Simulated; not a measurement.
# AlN (P6_3mc): the host for defect calculations

Aim: the runs on the perfect crystal AlN (P6_3mc) that a defect calculation needs first.

Main program and level: unnamed code; plane-wave PAW DFT, LDA; single point of the host's primitive cell on a dense mesh, in the first sound run; inputs show where later runs differ.

Most raw output is cut from this account.

### Step 1. Set-up

The structure is hexagonal, space group P6_3mc (No. 186). The conventional cell has a = 3.089 Å, b = 3.089 Å, c = 4.943 Å, α = 90.00°, β = 90.00°, γ = 120.00°. Nearest to Al lie 4 N at 1.88 to 1.89 Å. Nearest to N lie 4 Al at 1.88 to 1.89 Å. Farther neighbours and most contacts between anions are not listed.

### Step 2. Primitive cell on a dense mesh

A dense mesh gives the host's converged energy, against which the supercell's sampling is tested.

Input file dense/input.yaml:

```yaml
crystal:
  lattice:
    - [3.0887711409, 0.0, 0.0]
    - [-1.5443855704, 2.6749542745, 0.0]
    - [0.0, 0.0, 4.9432714517]
  atoms:
    - { symbol: Al, position: [0.6666666667, 0.3333333333, 0.4970075495] }
    - { symbol: Al, position: [0.3333333333, 0.6666666667, 0.9970075495] }
    - { symbol: "N", position: [0.3333333333, 0.6666666667, 0.3789924505] }
    - { symbol: "N", position: [0.6666666667, 0.3333333333, 0.8789924505] }
basis:
  ecutwfc: 420
  xc_grid: 2
hamiltonian:
  xc: lda
kpoints:
  mp_grid: { grid: [10, 10, 6] }
scf:
  occupations: { method: fermi_dirac, width: 0.01 }
  max_iter: 80
```

The run is started by

```console
dft run input.yaml --threads 4 --pin off --max-ram 14131MiB --backend cpu --events-out ev --progress --plain --runs-dir out
```

Run time: 0.75 s. Hardware: 4 threads of Arm Neoverse V1, shared host; peak memory 0.3 GiB; 2.5 s of CPU time.

### Step 3. Self-consistent run

This step: plane-wave PAW DFT, LDA; single point of the defect-free supercell, a test of its k-points.

System of this step: AlN (P6_3mc). The cell holds 192 atoms: 96 Al and 96 N. Its edges and angles: a = 12.355 Å, b = 12.355 Å, c = 14.830 Å, α = 90.0°, β = 90.0°, γ = 120.0°.

Input file pristine.sampling/input.yaml:

```yaml
crystal:
  lattice:
    - [12.3550845635, 0.0, 0.0]
    - [-6.1775422818, 10.6998170979, 0.0]
    - [0.0, 0.0, 14.8298143552]
  atoms:
    - { symbol: Al, position: [0.1666666667, 0.0833333333, 0.1656691832] }
    - { symbol: Al, position: [0.0833333333, 0.1666666667, 0.3323358498] }
    - { symbol: "N", position: [0.0833333333, 0.1666666667, 0.1263308168] }
    - { symbol: "N", position: [0.1666666667, 0.0833333333, 0.2929974835] }
    - { symbol: Al, position: [0.1666666667, 0.0833333333, 0.4990025165] }
    - { symbol: Al, position: [0.0833333333, 0.1666666667, 0.6656691832] }
    - { symbol: "N", position: [0.0833333333, 0.1666666667, 0.4596641502] }
    - { symbol: "N", position: [0.1666666667, 0.0833333333, 0.6263308168] }
    - { symbol: Al, position: [0.1666666667, 0.0833333333, 0.8323358498] }
    - { symbol: Al, position: [0.0833333333, 0.1666666667, 0.9990025165] }
    - { symbol: "N", position: [0.0833333333, 0.1666666667, 0.7929974835] }
    - { symbol: "N", position: [0.1666666667, 0.0833333333, 0.9596641502] }
    - { symbol: Al, position: [0.1666666667, 0.3333333333, 0.1656691832] }
    - { symbol: Al, position: [0.0833333333, 0.4166666667, 0.3323358498] }
    - { symbol: "N", position: [0.0833333333, 0.4166666667, 0.1263308168] }
    - { symbol: "N", position: [0.1666666667, 0.3333333333, 0.2929974835] }
    - { symbol: Al, position: [0.1666666667, 0.3333333333, 0.4990025165] }
    - { symbol: Al, position: [0.0833333333, 0.4166666667, 0.6656691832] }
    - { symbol: "N", position: [0.0833333333, 0.4166666667, 0.4596641502] }
    - { symbol: "N", position: [0.1666666667, 0.3333333333, 0.6263308168] }
    - { symbol: Al, position: [0.1666666667, 0.3333333333, 0.8323358498] }
    - { symbol: Al, position: [0.0833333333, 0.4166666667, 0.9990025165] }
    - { symbol: "N", position: [0.0833333333, 0.4166666667, 0.7929974835] }
    - { symbol: "N", position: [0.1666666667, 0.3333333333, 0.9596641502] }
    - { symbol: Al, position: [0.1666666667, 0.5833333333, 0.1656691832] }
    - { symbol: Al, position: [0.0833333333, 0.6666666667, 0.3323358498] }
    - { symbol: "N", position: [0.0833333333, 0.6666666667, 0.1263308168] }
    - { symbol: "N", position: [0.1666666667, 0.5833333333, 0.2929974835] }
    - { symbol: Al, position: [0.1666666667, 0.5833333333, 0.4990025165] }
    - { symbol: Al, position: [0.0833333333, 0.6666666667, 0.6656691832] }
    - { symbol: "N", position: [0.0833333333, 0.6666666667, 0.4596641502] }
    - { symbol: "N", position: [0.1666666667, 0.5833333333, 0.6263308168] }
    - { symbol: Al, position: [0.1666666667, 0.5833333333, 0.8323358498] }
    - { symbol: Al, position: [0.0833333333, 0.6666666667, 0.9990025165] }
    - { symbol: "N", position: [0.0833333333, 0.6666666667, 0.7929974835] }
    - { symbol: "N", position: [0.1666666667, 0.5833333333, 0.9596641502] }
    - { symbol: Al, position: [0.1666666667, 0.8333333333, 0.1656691832] }
    - { symbol: Al, position: [0.0833333333, 0.9166666667, 0.3323358498] }
    - { symbol: "N", position: [0.0833333333, 0.9166666667, 0.1263308168] }
    - { symbol: "N", position: [0.1666666667, 0.8333333333, 0.2929974835] }
    - { symbol: Al, position: [0.1666666667, 0.8333333333, 0.4990025165] }
    - { symbol: Al, position: [0.0833333333, 0.9166666667, 0.6656691832] }
    - { symbol: "N", position: [0.0833333333, 0.9166666667, 0.4596641502] }
    - { symbol: "N", position: [0.1666666667, 0.8333333333, 0.6263308168] }
    - { symbol: Al, position: [0.1666666667, 0.8333333333, 0.8323358498] }
    - { symbol: Al, position: [0.0833333333, 0.9166666667, 0.9990025165] }
    - { symbol: "N", position: [0.0833333333, 0.9166666667, 0.7929974835] }
    - { symbol: "N", position: [0.1666666667, 0.8333333333, 0.9596641502] }
    - { symbol: Al, position: [0.4166666667, 0.0833333333, 0.1656691832] }
    - { symbol: Al, position: [0.3333333333, 0.1666666667, 0.3323358498] }
    - { symbol: "N", position: [0.3333333333, 0.1666666667, 0.1263308168] }
    - { symbol: "N", position: [0.4166666667, 0.0833333333, 0.2929974835] }
    - { symbol: Al, position: [0.4166666667, 0.0833333333, 0.4990025165] }
    - { symbol: Al, position: [0.3333333333, 0.1666666667, 0.6656691832] }
    - { symbol: "N", position: [0.3333333333, 0.1666666667, 0.4596641502] }
    - { symbol: "N", position: [0.4166666667, 0.0833333333, 0.6263308168] }
    - { symbol: Al, position: [0.4166666667, 0.0833333333, 0.8323358498] }
    - { symbol: Al, position: [0.3333333333, 0.1666666667, 0.9990025165] }
    - { symbol: "N", position: [0.3333333333, 0.1666666667, 0.7929974835] }
    - { symbol: "N", position: [0.4166666667, 0.0833333333, 0.9596641502] }
    - { symbol: Al, position: [0.4166666667, 0.3333333333, 0.1656691832] }
    - { symbol: Al, position: [0.3333333333, 0.4166666667, 0.3323358498] }
    - { symbol: "N", position: [0.3333333333, 0.4166666667, 0.1263308168] }
    - { symbol: "N", position: [0.4166666667, 0.3333333333, 0.2929974835] }
    - { symbol: Al, position: [0.4166666667, 0.3333333333, 0.4990025165] }
    - { symbol: Al, position: [0.3333333333, 0.4166666667, 0.6656691832] }
    - { symbol: "N", position: [0.3333333333, 0.4166666667, 0.4596641502] }
    - { symbol: "N", position: [0.4166666667, 0.3333333333, 0.6263308168] }
    - { symbol: Al, position: [0.4166666667, 0.3333333333, 0.8323358498] }
    - { symbol: Al, position: [0.3333333333, 0.4166666667, 0.9990025165] }
    - { symbol: "N", position: [0.3333333333, 0.4166666667, 0.7929974835] }
    - { symbol: "N", position: [0.4166666667, 0.3333333333, 0.9596641502] }
    - { symbol: Al, position: [0.4166666667, 0.5833333333, 0.1656691832] }
    - { symbol: Al, position: [0.3333333333, 0.6666666667, 0.3323358498] }
    - { symbol: "N", position: [0.3333333333, 0.6666666667, 0.1263308168] }
    - { symbol: "N", position: [0.4166666667, 0.5833333333, 0.2929974835] }
    - { symbol: Al, position: [0.4166666667, 0.5833333333, 0.4990025165] }
    - { symbol: Al, position: [0.3333333333, 0.6666666667, 0.6656691832] }
    - { symbol: "N", position: [0.3333333333, 0.6666666667, 0.4596641502] }
    - { symbol: "N", position: [0.4166666667, 0.5833333333, 0.6263308168] }
    - { symbol: Al, position: [0.4166666667, 0.5833333333, 0.8323358498] }
    - { symbol: Al, position: [0.3333333333, 0.6666666667, 0.9990025165] }
    - { symbol: "N", position: [0.3333333333, 0.6666666667, 0.7929974835] }
    - { symbol: "N", position: [0.4166666667, 0.5833333333, 0.9596641502] }
    - { symbol: Al, position: [0.4166666667, 0.8333333333, 0.1656691832] }
    - { symbol: Al, position: [0.3333333333, 0.9166666667, 0.3323358498] }
    - { symbol: "N", position: [0.3333333333, 0.9166666667, 0.1263308168] }
    - { symbol: "N", position: [0.4166666667, 0.8333333333, 0.2929974835] }
    - { symbol: Al, position: [0.4166666667, 0.8333333333, 0.4990025165] }
    - { symbol: Al, position: [0.3333333333, 0.9166666667, 0.6656691832] }
    - { symbol: "N", position: [0.3333333333, 0.9166666667, 0.4596641502] }
    - { symbol: "N", position: [0.4166666667, 0.8333333333, 0.6263308168] }
    - { symbol: Al, position: [0.4166666667, 0.8333333333, 0.8323358498] }
    - { symbol: Al, position: [0.3333333333, 0.9166666667, 0.9990025165] }
    - { symbol: "N", position: [0.3333333333, 0.9166666667, 0.7929974835] }
    - { symbol: "N", position: [0.4166666667, 0.8333333333, 0.9596641502] }
    - { symbol: Al, position: [0.6666666667, 0.0833333333, 0.1656691832] }
    - { symbol: Al, position: [0.5833333333, 0.1666666667, 0.3323358498] }
    - { symbol: "N", position: [0.5833333333, 0.1666666667, 0.1263308168] }
    - { symbol: "N", position: [0.6666666667, 0.0833333333, 0.2929974835] }
    - { symbol: Al, position: [0.6666666667, 0.0833333333, 0.4990025165] }
    - { symbol: Al, position: [0.5833333333, 0.1666666667, 0.6656691832] }
    - { symbol: "N", position: [0.5833333333, 0.1666666667, 0.4596641502] }
    - { symbol: "N", position: [0.6666666667, 0.0833333333, 0.6263308168] }
    - { symbol: Al, position: [0.6666666667, 0.0833333333, 0.8323358498] }
    - { symbol: Al, position: [0.5833333333, 0.1666666667, 0.9990025165] }
    - { symbol: "N", position: [0.5833333333, 0.1666666667, 0.7929974835] }
    - { symbol: "N", position: [0.6666666667, 0.0833333333, 0.9596641502] }
    - { symbol: Al, position: [0.6666666667, 0.3333333333, 0.1656691832] }
    - { symbol: Al, position: [0.5833333333, 0.4166666667, 0.3323358498] }
    - { symbol: "N", position: [0.5833333333, 0.4166666667, 0.1263308168] }
    - { symbol: "N", position: [0.6666666667, 0.3333333333, 0.2929974835] }
    - { symbol: Al, position: [0.6666666667, 0.3333333333, 0.4990025165] }
    - { symbol: Al, position: [0.5833333333, 0.4166666667, 0.6656691832] }
    - { symbol: "N", position: [0.5833333333, 0.4166666667, 0.4596641502] }
    - { symbol: "N", position: [0.6666666667, 0.3333333333, 0.6263308168] }
    - { symbol: Al, position: [0.6666666667, 0.3333333333, 0.8323358498] }
    - { symbol: Al, position: [0.5833333333, 0.4166666667, 0.9990025165] }
    - { symbol: "N", position: [0.5833333333, 0.4166666667, 0.7929974835] }
    - { symbol: "N", position: [0.6666666667, 0.3333333333, 0.9596641502] }
    - { symbol: Al, position: [0.6666666667, 0.5833333333, 0.1656691832] }
    - { symbol: Al, position: [0.5833333333, 0.6666666667, 0.3323358498] }
    - { symbol: "N", position: [0.5833333333, 0.6666666667, 0.1263308168] }
    - { symbol: "N", position: [0.6666666667, 0.5833333333, 0.2929974835] }
    - { symbol: Al, position: [0.6666666667, 0.5833333333, 0.4990025165] }
    - { symbol: Al, position: [0.5833333333, 0.6666666667, 0.6656691832] }
    - { symbol: "N", position: [0.5833333333, 0.6666666667, 0.4596641502] }
    - { symbol: "N", position: [0.6666666667, 0.5833333333, 0.6263308168] }
    - { symbol: Al, position: [0.6666666667, 0.5833333333, 0.8323358498] }
    - { symbol: Al, position: [0.5833333333, 0.6666666667, 0.9990025165] }
    - { symbol: "N", position: [0.5833333333, 0.6666666667, 0.7929974835] }
    - { symbol: "N", position: [0.6666666667, 0.5833333333, 0.9596641502] }
    - { symbol: Al, position: [0.6666666667, 0.8333333333, 0.1656691832] }
    - { symbol: Al, position: [0.5833333333, 0.9166666667, 0.3323358498] }
    - { symbol: "N", position: [0.5833333333, 0.9166666667, 0.1263308168] }
    - { symbol: "N", position: [0.6666666667, 0.8333333333, 0.2929974835] }
    - { symbol: Al, position: [0.6666666667, 0.8333333333, 0.4990025165] }
    - { symbol: Al, position: [0.5833333333, 0.9166666667, 0.6656691832] }
    - { symbol: "N", position: [0.5833333333, 0.9166666667, 0.4596641502] }
    - { symbol: "N", position: [0.6666666667, 0.8333333333, 0.6263308168] }
    - { symbol: Al, position: [0.6666666667, 0.8333333333, 0.8323358498] }
    - { symbol: Al, position: [0.5833333333, 0.9166666667, 0.9990025165] }
    - { symbol: "N", position: [0.5833333333, 0.9166666667, 0.7929974835] }
    - { symbol: "N", position: [0.6666666667, 0.8333333333, 0.9596641502] }
    - { symbol: Al, position: [0.9166666667, 0.0833333333, 0.1656691832] }
    - { symbol: Al, position: [0.8333333333, 0.1666666667, 0.3323358498] }
    - { symbol: "N", position: [0.8333333333, 0.1666666667, 0.1263308168] }
    - { symbol: "N", position: [0.9166666667, 0.0833333333, 0.2929974835] }
    - { symbol: Al, position: [0.9166666667, 0.0833333333, 0.4990025165] }
    - { symbol: Al, position: [0.8333333333, 0.1666666667, 0.6656691832] }
    - { symbol: "N", position: [0.8333333333, 0.1666666667, 0.4596641502] }
    - { symbol: "N", position: [0.9166666667, 0.0833333333, 0.6263308168] }
    - { symbol: Al, position: [0.9166666667, 0.0833333333, 0.8323358498] }
    - { symbol: Al, position: [0.8333333333, 0.1666666667, 0.9990025165] }
    - { symbol: "N", position: [0.8333333333, 0.1666666667, 0.7929974835] }
    - { symbol: "N", position: [0.9166666667, 0.0833333333, 0.9596641502] }
    - { symbol: Al, position: [0.9166666667, 0.3333333333, 0.1656691832] }
    - { symbol: Al, position: [0.8333333333, 0.4166666667, 0.3323358498] }
    - { symbol: "N", position: [0.8333333333, 0.4166666667, 0.1263308168] }
    - { symbol: "N", position: [0.9166666667, 0.3333333333, 0.2929974835] }
    - { symbol: Al, position: [0.9166666667, 0.3333333333, 0.4990025165] }
    - { symbol: Al, position: [0.8333333333, 0.4166666667, 0.6656691832] }
    - { symbol: "N", position: [0.8333333333, 0.4166666667, 0.4596641502] }
    - { symbol: "N", position: [0.9166666667, 0.3333333333, 0.6263308168] }
    - { symbol: Al, position: [0.9166666667, 0.3333333333, 0.8323358498] }
    - { symbol: Al, position: [0.8333333333, 0.4166666667, 0.9990025165] }
    - { symbol: "N", position: [0.8333333333, 0.4166666667, 0.7929974835] }
    - { symbol: "N", position: [0.9166666667, 0.3333333333, 0.9596641502] }
    - { symbol: Al, position: [0.9166666667, 0.5833333333, 0.1656691832] }
    - { symbol: Al, position: [0.8333333333, 0.6666666667, 0.3323358498] }
    - { symbol: "N", position: [0.8333333333, 0.6666666667, 0.1263308168] }
    - { symbol: "N", position: [0.9166666667, 0.5833333333, 0.2929974835] }
    - { symbol: Al, position: [0.9166666667, 0.5833333333, 0.4990025165] }
    - { symbol: Al, position: [0.8333333333, 0.6666666667, 0.6656691832] }
    - { symbol: "N", position: [0.8333333333, 0.6666666667, 0.4596641502] }
    - { symbol: "N", position: [0.9166666667, 0.5833333333, 0.6263308168] }
    - { symbol: Al, position: [0.9166666667, 0.5833333333, 0.8323358498] }
    - { symbol: Al, position: [0.8333333333, 0.6666666667, 0.9990025165] }
    - { symbol: "N", position: [0.8333333333, 0.6666666667, 0.7929974835] }
    - { symbol: "N", position: [0.9166666667, 0.5833333333, 0.9596641502] }
    - { symbol: Al, position: [0.9166666667, 0.8333333333, 0.1656691832] }
    - { symbol: Al, position: [0.8333333333, 0.9166666667, 0.3323358498] }
    - { symbol: "N", position: [0.8333333333, 0.9166666667, 0.1263308168] }
    - { symbol: "N", position: [0.9166666667, 0.8333333333, 0.2929974835] }
    - { symbol: Al, position: [0.9166666667, 0.8333333333, 0.4990025165] }
    - { symbol: Al, position: [0.8333333333, 0.9166666667, 0.6656691832] }
    - { symbol: "N", position: [0.8333333333, 0.9166666667, 0.4596641502] }
    - { symbol: "N", position: [0.9166666667, 0.8333333333, 0.6263308168] }
    - { symbol: Al, position: [0.9166666667, 0.8333333333, 0.8323358498] }
    - { symbol: Al, position: [0.8333333333, 0.9166666667, 0.9990025165] }
    - { symbol: "N", position: [0.8333333333, 0.9166666667, 0.7929974835] }
    - { symbol: "N", position: [0.9166666667, 0.8333333333, 0.9596641502] }
basis:
  ecutwfc: 420
  xc_grid: 2
hamiltonian:
  xc: lda
kpoints:
  mp_grid: { grid: [1, 1, 1] }
scf:
  occupations: { method: fermi_dirac, width: 0.01 }
  max_iter: 80
```

It took 22 s on 4 threads; peak memory 2.7 GiB.

Numbers from this step:

```
energy over dense mesh : 0.008337 eV/atom
```

### Step 4. Defect free supercell relaxed from its symmetric sites

This cell, the one that will hold the defects, is built from the relaxed host. Its coarser k-points can move the atoms a little, so it is relaxed from the symmetric sites, as the reference for the test of stability.

This step: plane-wave PAW DFT, LDA; relaxation of the defect-free supercell from its symmetric sites.

pristine.symmetric/input.yaml, as its differences from pristine.sampling/input.yaml of step 3:

```diff
@@ -208 +208,12 @@
   max_iter: 80
+output:
+  forces: true
+relax:
+  f_tol: 0.01
+  max_steps: 60
+  escape_saddle: false
+checkpoint:
+  write: "../pristine.symmetric.run"
+  compress: false
+  write_wavefunctions: false
+  write_every: 100000
```

Wall time 66 s (4 threads); peak memory 2.8 GiB; 4.2 min of CPU time.

No atom moved by 0.005 Å in the relaxation.

### Step 5. Defect free supercell relaxed from displaced atoms

This step: plane-wave PAW DFT, LDA; relaxation of the defect-free supercell from random displacements, a test of the host's stability.

pristine.rattled/input.yaml, as its differences from pristine.symmetric/input.yaml of step 4:

```diff
@@ -212,6 +212,6 @@
   f_tol: 0.01
-  max_steps: 60
-  escape_saddle: false
+  max_steps: 120
+  random_displacement: { amplitude: 0.08, seed: 57 }
 checkpoint:
-  write: "../pristine.symmetric.run"
+  write: "../pristine.rattled.run"
   compress: false
```

The job ended after 2.4 min (4 threads; peak memory 2.8 GiB).

The steps of the relaxation:

```
step  energy less that of the first step (eV)  largest force component (eV/Å)
   1                                   0.0000                          4.3332
   2                                  -9.1558                          2.1388
   3                                 -13.2916                          0.0403
   4                                 -13.2916                          0.0403
   5                                 -13.2927                          0.0007
   6                                 -13.2927                          0.0007
```

The relaxation ends 69 meV an atom lower than the displaced start, with a largest force component of 7.0e-4 eV/Å.

### Step 6. What came out

```json
{
  "supercell relaxed in its symmetry less the displaced and relaxed one": "0.000 eV",
  "energy an atom at the zone centre alone less that on the dense mesh": "0.008 eV"
}
```

In words: Step 5: The energy fell by 13.293 eV from the randomly displaced start; the atoms end within 0.005 Å of the sites as typed, once the mean shift is taken out. The displaced cell ends within 0.01 eV of the symmetric one relaxed in its symmetry, so no lower structure shows in this supercell. All at zero temperature.

[Logs are printed without paths, hosts, clocks, repeated set-up lines and the standing remarks that a program may print on its own settings, such as how far it seeks lower states.]

[Hosts, paths, dates, database ids (printed as entryN), source tags and the programs' standing remarks are cut or masked in the printed files.]

[Runs of the host that timed out are not shown.]

[For some hosts the program warned that the k-mesh of the response run may be too coarse for force constants and the static dielectric constant; such warnings are not always shown.]
